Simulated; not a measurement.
Entries from a set of simulations; values are calculated unless marked as measured.

MoSi2N4 bilayer (AB) in a perpendicular field. The cell holds 14 atoms: 8 N, 4 Si and 2 Mo. Cell: a = 2.886 Å, b = 2.886 Å, c = 35.017 Å, α = 90.0°, β = 90.0°, γ = 120.0°. Regions: layer 1: MoSi2N4, 7 atoms (4 N, 2 Si and 1 Mo); layer 2: MoSi2N4, 7 atoms (4 N, 2 Si and 1 Mo). Vacuum lies along c. The calculation used plane-wave DFT, PBE-D3(BJ), built-in PAW (and 3 further levels or steps), with cutoff 420 eV, 18×18×1 k-mesh, Fermi-Dirac occupations, smearing width 0.02585 eV, 2 layers, stack MoSi2N4 bilayer (AB) in one of its runs. The gap without field is 1.87 eV and the ionisation energy, upper face is 5.37 eV. The electron affinity, upper face is 3.51 eV and the step between the vacuum levels is -0.146 eV. The equivalent conductor thickness, atoms held is 15.7 Å and the largest split over 2k that stays linear in k at 0.3 V/Å is 0.0219 eV Å. It took 10 runs, 29 min in all on 4 threads of Arm Neoverse N1, shared host (the runs of this entry). The induced dipole equals that of a perfect conductor 15.66 Å thick, while the outer atoms lie 17.02 Å apart; an out-of-plane ε follows only once a thickness t is chosen, by 1 − 1/ε = 15.66 Å / t. The two faces differ: the vacuum level above lies 0.15 eV lower than the one below. The program's warnings: xc potential rough in thin density. Semilocal functionals give gaps that are too small, and excitons are not included. The field series itself is without spin-orbit coupling. The outer anions sit over the metal atoms, one of several polytypes of such layers and not the lowest for every compound.

[Hosts, paths, dates, database ids (printed as entryN), source tags and the programs' standing remarks are cut or masked in the printed files.]

[Maps of the electrostatic potential energy from the program leave out the sawtooth potential of an applied field or a dipole correction, so their vacuum need not be flat; planar profiles and work functions include it.]
